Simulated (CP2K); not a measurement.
Consider guanidinium at its PBE geometry (Å).

```xyz
10

N    -0.5925    0.9333    0.7485
C     0.0027   -0.0022   -0.0030
N     1.3405   -0.1014   -0.0087
N    -0.7458   -0.8316   -0.7452
H    -1.6023    1.0148    0.7882
H    -0.0576    1.5570    1.3424
H     1.9164    0.5039    0.5655
H     1.8175   -0.8115   -0.5526
H    -1.7547   -0.7392   -0.7802
H    -0.3241   -1.5231   -1.3548
```

Method: CP2K XAS_TDP, all-electron GAPW, PBEh(45%), aug-cc-pVDZ, TDA, no relativity.

**Question.** Predict the bright core excitations at the N K edge.

Leading lines: N1 398.28 eV and N4 398.29 eV. The leading line of an atom is its first one with 35 % of the strongest within 2.5 eV of its lowest line over the strength cut. 

The first six lines of each atom computed with a strength over 0.0015:

```
                             atom  energy (eV)  states  strength, one atom
N1 (bonded to C and 2 H), 2 alike       398.28       1              0.0194
                                        399.55       1              0.0076
                                        400.24       1              0.0330
                                        401.56       1              0.0046
                                        401.93       1              0.0100
                                        402.47       1              0.0110
         N4 (bonded to C and 2 H)       398.29       1              0.0194
                                        399.56       1              0.0074
                                        400.26       1              0.0330
                                        401.57       1              0.0054
                                        401.92       1              0.0099
                                        402.48       1              0.0110
```

Lines are vertical, at one geometry, with no vibrational structure. Without a correction of the core level, line positions, and the gaps between valence and Rydberg lines, follow the share of exact exchange. At this level such K lines come out 3 to 6 eV under measured ones. These values hold no scalar relativity, about 0.2 eV for N 1s. Rydberg lines, and the discretised continuum above threshold, depend on the basis and the box. The ion (charge +1) is isolated, with no counter-ion or solvent.

Measured cost: 29 s on 4 threads of Arm Neoverse V1, shared host (CP2K, core-level spectrum, PBEh(45%), all-electron, CH6N3, 10 atoms, charge +1, basis aug-cc-pVDZ).

[Banner, clock and machine lines of the logs are left out without a mark of their own.]

[Logs are printed without paths, hosts, clocks, repeated set-up lines and the standing remarks that a program may print on its own settings, such as how far it seeks lower states.]

[Hosts, paths, dates, database ids (printed as entryN), source tags and the programs' standing remarks are cut or masked in the printed files.]
